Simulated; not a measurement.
# What other settings do to the phonons of SnGe2 (model cell, started as cuprite)

Wanted: the effect of changed and faulty phonon settings on SnGe2 (model cell, started as cuprite).

Calculated with an electronic-structure code; DFT PBEsol, scalar-relativistic, plane waves, PAW.

Report form: the programs' logs are mostly left out.

The structure was built from a prototype and need not be the compound's stable phase.

## Step 1: Set-up

Symmetry: Pn-3m, No. 224, cubic system. Conventional cell: a = 5.946 Å, b = 5.946 Å, c = 5.946 Å, α = 90.00°, β = 90.00°, γ = 90.00°. Sn has 4 Ge at 2.57 Å nearest. Nearest to Ge lie 2 Sn at 2.57 Å. Farther neighbours are not listed.

## Step 2: Zone-centre response

The cell comes from relaxations at this level that are not shown. The zone centre comes first: it holds the modes that light can see, as far as symmetry allows. No field response is asked, since the mesh shows no gap.

Contents of input.yaml:

```yaml
crystal:
  lattice:
    - [5.9457589544, 0.0, 0.0]
    - [0.0, 5.9457589544, 0.0]
    - [0.0, 0.0, 5.9457589544]
  atoms:
    - { symbol: Sn, position: [0.0, 0.0, 0.0] }
    - { symbol: Sn, position: [0.5, 0.5, 0.5] }
    - { symbol: Ge, position: [0.25, 0.25, 0.25] }
    - { symbol: Ge, position: [0.75, 0.75, 0.25] }
    - { symbol: Ge, position: [0.75, 0.25, 0.75] }
    - { symbol: Ge, position: [0.25, 0.75, 0.75] }
kpoints:
  mp_grid: { grid: [6, 6, 6] }
hamiltonian:
  xc: pbesol
scf:
  occupations: { method: methfessel_paxton, width: 0.2 }
output:
  eigenvalues: true
phonons:
  method: dfpt
```

Started as:

```bash
$ dft run input.yaml --threads 8 --pin off --max-ram 14336MiB --backend cpu --events-out ev --progress --plain --runs-dir out
```

It took 62 s on 8 threads of Arm Neoverse N1, shared host; peak memory 2.7 GiB; 7.7 min of CPU time.

This step gave:

```yaml
volume_per_atom: 35.03 Å³
gap_on_the_k_mesh: 0 eV
sum_rule_residual_before_enforcement: 6.88e-5 eV/Å²
point_group: m-3m
highest_optical_mode_at_the_zone_centre_no_lo_to_term: 258.1 cm⁻¹
lowest_optical_zone_centre_mode: -111.8 cm⁻¹
```

Patterns of degenerate modes are one choice out of their space. Modes at Γ, with each element's share of the kinetic energy (negative means imaginary):

```csv
mode,frequency (cm⁻¹),symmetry,Sn %,Ge %
1,-111.8,T2u,0,100
2,-111.8,T2u,0,100
3,-111.8,T2u,0,100
4,-111.5,Eu,0,100
5,-111.5,Eu,0,100
6,-89.1,T1u,30,70
7,-89.1,T1u,30,70
8,-89.1,T1u,29,71
9,0.0,acoustic,45,55
10,0.0,acoustic,45,55
11,0.0,acoustic,45,55
12,121.0,T2g,100,0
13,121.0,T2g,100,0
14,121.0,T2g,100,0
15,217.0,A2u,0,100
16,258.1,T1u,26,74
17,258.1,T1u,26,74
18,258.1,T1u,26,74
```

Displacements in mode 1 (-111.8 cm⁻¹), the largest set to 1:
```
Sn1  0.00  0.00  0.00
Sn2  0.00  0.00  0.00
Ge3  0.48 -0.42 -0.06
Ge4  0.58 -0.52  0.06
Ge5 -0.58  0.42  1.00
Ge6 -0.48  0.52 -1.00
```

Displacements in mode 7 (-89.1 cm⁻¹), the largest set to 1:
```
Sn1  0.15 -0.60 -0.48
Sn2  0.15 -0.60 -0.48
Ge3 -0.99  0.23  0.03
Ge4 -0.22  1.00  0.76
Ge5 -0.03  0.76  1.00
Ge6  0.75 -0.01 -0.21
```

Before it was imposed, the acoustic sum rule was missed by 6.9e-5 eV/Å². Small misses are needed for a sound result but don't prove that mesh and cutoff are converged. The lowest optical mode is imaginary, 111.8i cm⁻¹, so the energy falls along it.

## Step 3: The dispersion

Stability and thermal properties need the whole zone. Linear response on a 2×2×2 q mesh gives force constants as far as a supercell of that size would.

input.yaml: that of step 2 with these lines changed.

```diff
@@ -22 +22,8 @@
   method: dfpt
+  qmesh: [2, 2, 2]
+  temperatures: { t_max: 1000, t_step: 50 }
+  qpath:
+    path:
+      - [[0.0, 0.0, 0.0], [0.0, 0.5, 0.0], [0.5, 0.5, 0.0], [0.0, 0.0, 0.0], [0.5, 0.5, 0.5], [0.0, 0.5, 0.0]]
+      - [[0.5, 0.5, 0.5], [0.5, 0.5, 0.0]]
+    npoints: 10
```

Wall time 4.9 min (8 threads); peak memory 3.3 GiB; 36 min of CPU time.

Numbers from this step:

```
sum-rule residual before enforcement                    : 6.44e-5 eV/Å²
lowest frequency on the path                            : -124.8 cm⁻¹
highest frequency on the path or at a solved wavevector : 259.0 cm⁻¹
lowest mode on the q mesh (acoustic modes at Γ apart)   : -124.8 cm⁻¹
```

Frequencies (cm⁻¹) solved at each irreducible wavevector; negative means imaginary. Frequencies by wavevector, by row:

```csv
q in reciprocal lattice units,star,mode 1,mode 2,mode 3,mode 4,mode 16,mode 17,mode 18
0 0 0,1,-111.8,-111.8,-111.8,-111.5,258.1,258.1,258.1
0 0 -0.5,3,-119.4,-119.4,-104.3,-104.3,241.2,259,259
0 -0.5 -0.5,3,-114.8,-114.8,-105.2,-105.2,236.5,255.8,255.8
-0.5 -0.5 -0.5,1,-124.8,-124.8,-124.8,-84.4,259,259,259
```

Symmetry leaves 4 wavevectors to solve. The lowest mode among them, the acoustic zeros apart, lies at q = (-0.5, -0.5, -0.5) and is imaginary, 124.8i cm⁻¹, so the energy falls along it.

## Step 4: Test: a path without a q mesh

The change under test: a path without a q mesh. Against the base run the input also has a cap on SCF iterations.

input.yaml, the sections that differ from step 3:

```yaml
scf:
  occupations: { method: methfessel_paxton, width: 0.2 }
  max_iter: 100
phonons:
  method: dfpt
  qpath: { path: [[0, 0, 0], [0.5, 0, 0]], npoints: 10 }
# crystal, kpoints, hamiltonian, output: as in step 3
```

It took 0.03 s on 8 threads; peak memory 0.031 GiB.

The input was rejected at the start.

The program's message: “Error: invalid value for `phonons.qpath`: set with method: dfpt but no qmesh — the dispersion is interpolated from the force constants that qmesh's solves give; without qmesh the run has at most the z …”

The fault put into the input: a path without a q mesh.

## Step 5: Test: a typed displacement of 0.01 Å

The change under test: a typed displacement of 0.01 Å. A short step drowns in force noise and a long one picks up anharmonic terms. Against the base run the input also has finite displacements, to which this key belongs, in place of linear response, in the unit cell.

input.yaml: that of step 4 with these lines changed.

```diff
@@ -18,3 +18,2 @@
   occupations: { method: methfessel_paxton, width: 0.2 }
-  max_iter: 100
 output:
@@ -22,3 +21,4 @@
 phonons:
-  method: dfpt
-  qpath: { path: [[0, 0, 0], [0.5, 0, 0]], npoints: 10 }
+  method: fd
+  supercell: [1, 1, 1]
+  amplitude: 0.01
```

It took 28 s on 8 threads; peak memory 1 GiB; 3.5 min of CPU time.

Numbers from this step:

```
sum-rule residual before enforcement : 3.81e-4 eV/Å²
```

Patterns of degenerate modes are one choice out of their space. The modes at Γ (shares of kinetic energy by element, %) (negative means imaginary):

```csv
mode,frequency (cm⁻¹),symmetry,Sn %,Ge %
1,-111.8,T2u,0,100
2,-111.8,T2u,0,100
3,-111.8,T2u,0,100
4,-111.5,Eu,0,100
5,-111.5,Eu,0,100
6,-89.1,T1u,29,71
7,-89.1,T1u,29,71
8,-89.1,T1u,29,71
9,0.0,acoustic,45,55
10,0.0,acoustic,45,55
11,0.0,acoustic,45,55
12,121.0,T2g,100,0
13,121.0,T2g,100,0
14,121.0,T2g,100,0
15,217.0,A2u,0,100
16,258.1,T1u,26,74
17,258.1,T1u,26,74
18,258.1,T1u,26,74
```

With finite displacements and a typed displacement of 0.01 Å in place of linear response, the modes at Γ move by less than 0.1 cm⁻¹.

## Step 6: Results

```yaml
highest_optical_mode_at_the_zone_centre_no_lo_to_term_base: 258 cm⁻¹
lowest_optical_zone_centre_mode_base: -112 cm⁻¹
highest_optical_mode_at_the_zone_centre_no_lo_to_term_a_typed_displacement_of_0p01_a: 258 cm⁻¹
lowest_optical_zone_centre_mode_a_typed_displacement_of_0p01_a: -112 cm⁻¹
```

**Reading.** With a path without a q mesh the run was refused at the start: a path without a q mesh. With finite displacements and a typed displacement of 0.01 Å in place of linear response, the modes at Γ move by less than 0.1 cm⁻¹. The base run itself has imaginary modes: it ran to its end, but the structure is not a minimum. With no gap, or one that is small against the smearing, the frequencies hang on the k mesh and the smearing, most of all near Kohn anomalies. Spin-orbit coupling is left out, which can matter for the heavy elements here. The starting cell was built on a prototype and not taken from a measurement, so the phase need not exist. These are harmonic frequencies at zero temperature: anharmonic shifts, linewidths and thermal expansion are left out.

[Logs are printed without paths, hosts, clocks, repeated set-up lines and the standing remarks that a program may print on its own settings, such as how far it seeks lower states.]

[Hosts, paths, dates, database ids (printed as entryN), source tags and the programs' standing remarks are cut or masked in the printed files.]
